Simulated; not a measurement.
# SnO2 (1T monolayer): band gap by G0W0 on PBEsol, part 2 of 2

Wanted: the gap of SnO2 (1T monolayer) with a many-body correction, and the time that it takes.

PBEsol, then G0W0 on it, plane waves, PAW. Known limits of the many-body steps: finite bands, screening cutoff and k mesh; no spin-orbit coupling in G0W0; screening cutoff under 40 eV in some runs; crude mesh.

So far. Step 2 (The PBEsol band structure): Over mesh and path the gap is 2.796 eV, from k = (0.233, 0.233, 0.000) to k = Γ. The least direct gap found is 3.397 eV, at k = (0.050, 0.000, 0.000). On the 9×9×1 mesh alone the same run gives 2.803 eV, so that mesh misses an edge of PBEsol: 2.803 − 2.796 = +0.007 eV. The program's warnings for this run: xc potential rough in thin density.

In doubt: masses and optical values from hybrid runs of this build are listed as unsure (in some of the runs), which bears on the screening that GW takes from such a start.

**4. Spin-orbit coupling in PBEsol**

This run has two-component orbitals with spin-orbit coupling.

This step: DFT, PBEsol with spin-orbit coupling, plane waves, PAW; PAW set soft_1.

input.yaml

```yaml
crystal:
  lattice:
    - [3.1913106965, 0.0, 0.0]
    - [-1.5956553482, 2.7637561345, 0.0]
    - [0.0, 0.0, 27.2]
  atoms:
    - { symbol: Sn, position: [0.0, 0.0, 0.5] }
    - { symbol: O, position: [0.3333333333, 0.6666666667, 0.5369635201] }
    - { symbol: O, position: [0.6666666667, 0.3333333333, 0.4630364799] }
  periodic: [true, true, false]
kpoints:
  mp_grid: { grid: [9, 9, 1] }
  band_path:
    path:
      - [0, 0, 0]
      - [0.5, 0, 0]
      - [0.3333333333333, 0.3333333333333, 0]
      - [0, 0, 0]
    npoints: 10
hamiltonian:
  xc: pbesol
  pseudopotentials: { kind: paw_fr, paw: { folder: soft_1 }, xc_functional: pbe }
scf:
  occupations: { method: fixed }
  n_extra_bands: 10
magnetization:
  noncollinear: true
  spin_orbit: true
output:
  eigenvalues: true
```

Started as:

```
$ dft run input.yaml --threads 4 --pin off --max-ram 17510MiB --backend cpu --events-out ev --progress --plain --runs-dir out
```

Numbers of over 12 decimals in the logs are rounded to 6 here.

The log of the run:

```text
[...]
non-collinear run that drives no moment, with spin-orbit: no starting moment large enough to seed its density (crystal.atoms[].spin), no starting occupations that ask for one, no magnetisation constraint and no magnetic field, so the semilocal B_xc is pinned to zero
Crystal: 3 atoms, lattice volume = 239.904 Å³
Basis set: ecut = 420 eV, 4759 PW (Γ)
Bands: 36, of which v1, the nominal top of the filled ones, is band 26 counted from 1 (25 counted from 0)
Symmetry: 12 space group operations + 12 with time reversal
[...]
k-points: 12 of 81
Projection manifold: j_resolved (fully-relativistic pseudo-atomic orbitals)
[...]
SCF iter   1: F=—  HF=-7075.759893 eV  |F-HF|=—  |Δ(HF+E_count)|=         —  Δρ=5.99e-2  dr2=9.17e0  dr2_m=0.00e0 (ungated)  ethr=3.10e-3  |M|=0.00e0 ∫|m|=0.00e0 μB  |m|>n=0.0e0 m-floor=0.0e0 τ_xc=0.0e0  β_m=0.30  ⟨swp⟩=7.2  Hψ=1267  notcnv=0  defer=66
[...]
SCF iter   8: F=-7073.158004 eV  HF=-7073.158004 eV  |F-HF|=6.65e-9  |Δ(HF+E_count)|=   2.67e-8  Δρ=2.75e-6  dr2=1.16e-8  dr2_m=0.00e0 (ungated)  ethr=3.85e-10  |M|=0.00e0 ∫|m|=0.00e0 μB  |m|>n=0.0e0 m-floor=0.0e0 τ_xc=0.0e0  ⟨swp⟩=36.4  Hψ=2330  notcnv=0
SCF 1 converged in 8 iterations: F = -7073.158004 eV  dr2 = 1.16e-8
[...]
SCF converged after 8 iterations
Magnetization: |M| = 0.0000 μB,  M = (+0.0000, +0.0000, +0.0000) μB
Absolute magnetization: 0.0000 μB (∫|m|)
  site 0: m = (+0.0000, +0.0000, +0.0000) μB, |m| = 0.0000 μB  (R = 0.87 Å)
  site 1: m = (+0.0000, +0.0000, +0.0000) μB, |m| = 0.0000 μB  (R = 0.87 Å)
  site 2: m = (+0.0000, +0.0000, +0.0000) μB, |m| = 0.0000 μB  (R = 0.87 Å)
Free energy (F): -7073.158004 eV
[...]
Internal energy: -7073.158004 eV  (E = F + TS)
E sigma→0 (E₀):  -7073.158004 eV
Fermi energy:    -8.406783 eV
[...]
--- Band table (eV; the first three rows and the last of 12) ---
  k-point 0: bands = [... 22 lower, -9.0848, -9.0848, -9.0145, -9.0145, -5.5997, -5.5997, -2.5961, -2.5961, ... 6 higher]
  k-point 1: bands = [... 22 lower, -8.9667, -8.9667, -8.7271, -8.7271, -5.0022, -5.0022, -2.1544, -2.1544, ... 6 higher]
  k-point 2: bands = [... 22 lower, -8.8425, -8.8425, -8.5978, -8.5978, -3.8522, -3.8522, -1.3502, -1.3502, ... 6 higher]
  k-point 11: bands = [... 22 lower, -8.5539, -8.5539, -8.5428, -8.5428, -1.8681, -1.8681, 1.4887, 1.4887, ... 6 higher]
  ° read free of the cell's end (the report's vacuum.weakly_bound_levels)
```

Run time: 20 s. Hardware: 4 threads of Arm Neoverse V1, shared host; peak memory 0.95 GiB; 75 s of CPU time.

Numbers from this step:

| Property | Result |
| --- | --- |
| filled bands | 26 |
| gap | 2.800 eV |
| valence top at | k = (0.233, 0.233, 0.000) |
| conduction bottom at | Γ |
| least direct gap | 3.400 eV |
| cell height | 27.2 Å |
| thickness between outer atoms | 2.011 Å |
| ionisation potential (top face) | 8.399 eV |
| electron affinity (top face) | 5.600 eV |

Over mesh and path the gap is 2.800 eV, from k = (0.233, 0.233, 0.000) to k = Γ. The least direct gap found is 3.400 eV, at k = (0.050, 0.000, 0.000). On the 9×9×1 mesh alone the same run gives 2.807 eV, so that mesh misses an edge of PBEsol+SOC: 2.807 − 2.800 = +0.007 eV. PBEsol+SOC against PBEsol: 2.800 − 2.796 = +0.004 eV, with the same mesh, set of files (read in its fully relativistic form for the spin-orbit run) and cutoff, and both edges at the same k points.

**5. Side by side**

Each gap is the least one over the points named; times are wall times on shared hosts, not benchmarks. A G0W0 time includes the run's own self-consistent start. Rows marked * are further runs, not shown as steps, whose inputs differ from the G0W0 step on the same start in the columns given; solver thresholds can differ too.

```tsv
level	mesh	files, cutoff	bands summed, screening	points	gap (eV)	valence top	conduction bottom	least direct gap (eV)	time
PBEsol	9×9×1	soft_1 PAW, 420 eV	-	mesh and path	2.796	(0.233, 0.233, 0.000)	Γ	3.397	2.4 s
PBEsol+SOC	9×9×1	soft_1 PAW, 420 eV	-	mesh and path	2.800	(0.233, 0.233, 0.000)	Γ	3.400	20 s
G0W0@PBEsol*	6×6×1	soft_1 PAW, 420 eV	89, 27 eV	all 7 irreducible mesh points	5.681	(0.167, 0.333, 0.000)	Γ	6.128	9.2 s
G0W0@PBEsol*	6×6×1	soft_1 PAW, 420 eV	229, 54 eV	all 7 irreducible mesh points	5.232	(0.167, 0.333, 0.000)	Γ	5.758	30 s
G0W0@PBEsol	6×6×1	soft_1 PAW, 420 eV	478, 90 eV	all 7 irreducible mesh points	5.229	(0.167, 0.333, 0.000)	Γ	5.810	2.3 min
G0W0@PBEsol*	6×6×1	soft_1 PAW, 420 eV	867, 135 eV	all 7 irreducible mesh points	5.290	(0.167, 0.333, 0.000)	Γ	5.857	9.9 min
G0W0@PBEsol*	9×9×1	soft_1 PAW, 420 eV	229, 54 eV	all 12 irreducible mesh points	5.215	(0.222, 0.222, 0.000)	Γ	5.756	1.8 min
G0W0@PBEsol*	3×3×1	soft_1 PAW, 420 eV	229, 54 eV	all 3 irreducible mesh points	5.060	(0.333, 0.333, 0.000)	Γ	5.513	7.4 s
```

**6. What came out**

* PBEsol gap over mesh and path: 2.796 eV, from k = (0.233, 0.233, 0.000) to k = Γ
* G0W0@PBEsol gap over all 7 irreducible mesh points: 5.229 eV, from k = (0.167, 0.333, 0.000) to k = Γ
* PBEsol+SOC gap over mesh and path: 2.800 eV
* GW settings: 6×6×1 mesh, 465 empty bands, screening to 90 eV, PAW set soft_1 files
* known limits: finite bands, screening cutoff and k mesh; no spin-orbit coupling in G0W0; screening cutoff under 40 eV in some runs; crude mesh

In words: Over all 7 irreducible mesh points the G0W0 gap is 5.229 eV, from k = (0.167, 0.333, 0.000) to k = Γ. The PBEsol gap of this run on the mesh is 2.820 eV. The two states that bound the G0W0 gap lie that far apart at the start, so the correction of the gap is 5.229 − 2.820 = +2.409 eV. The valence state moves by −9.544 − (−8.423) = −1.121 eV and the conduction state by −4.316 − (−5.603) = +1.287 eV, on the run's own scale; with 89 bands the edge states move by −1.268 and +1.593 eV, so the split between the edges depends on the bands and cutoff. Over mesh and path, PBEsol puts the valence top at k = (0.233, 0.233, 0.000), where no G0W0 correction was computed. The G0W0 gap over the whole zone is therefore not known from this run; at its settings it can only be equal to or under the 5.229 eV found, and no correction is carried over from another point. For the start itself the gap is 2.796 eV over mesh and path and 2.820 eV on the mesh of the G0W0 run, in runs that differ in mesh (9×9×1 and 6×6×1). From 89 bands and 27 eV to 867 bands and 135 eV the gap moves by 5.290 − 5.681 = −0.391 eV (rung by rung 5.681, 5.232, 5.229, 5.290 eV); bands and screening cutoff rise together, so their parts are not told apart. The gap turns back along the series (5.681, 5.232, 5.229, 5.290 eV), so no line is drawn and the limit is not known. With the 9×9×1 mesh in place of the 6×6×1 mesh and all else as in the G0W0@PBEsol row with 229 bands, the gap differs by 5.215 − 5.232 = −0.017 eV, and that of the start by 2.803 − 2.820 = −0.017 eV; an edge lies at another k point, so this need not be the shift of one pair of states. With the 3×3×1 mesh in place of the 6×6×1 mesh and all else as in the G0W0@PBEsol row with 229 bands, the gap differs by 5.060 − 5.232 = −0.172 eV, and that of the start by 2.916 − 2.820 = +0.096 eV; an edge lies at another k point, so this need not be the shift of one pair of states. G0W0 on other starts in this series, not shown as steps and not all at these settings: 6.092 eV on HSE06 (6×6×1, soft_1 PAW, 229 bands, 54 eV). PBEsol+SOC against PBEsol: 2.800 − 2.796 = +0.004 eV, with the same mesh, set of files (read in its fully relativistic form for the spin-orbit run) and cutoff, and both edges at the same k points. What spin-orbit coupling does to the G0W0 levels was not computed, so no sum with the G0W0 gap is formed. The G0W0 runs are scalar-relativistic. G0W0 is shown with one set of atomic data (soft_1 PAW), so the error from the files is not known here. A screening cutoff under 40 eV is crude: G0W0@PBEsol with 89 bands at 27 eV. The 3×3×1 mesh is crude for this cell: the images of its supercell lie only 10 Å apart.

[Paths, hosts, dates, memory and timing lines, banners, echoed tables and standing remarks are left out of the program output.]

[Logs are printed without paths, hosts, clocks, repeated set-up lines and the standing remarks that a program may print on its own settings, such as how far it seeks lower states.]

[Runs of the session that timed out or met a known fault of the program may be left out.]

[Cells called generated may have been cut or substituted from an entry of the Crystallography Open Database or the Materials Project.]

[Hosts, paths, dates, database ids (printed as entryN), source tags and the programs' standing remarks are cut or masked in the printed files.]
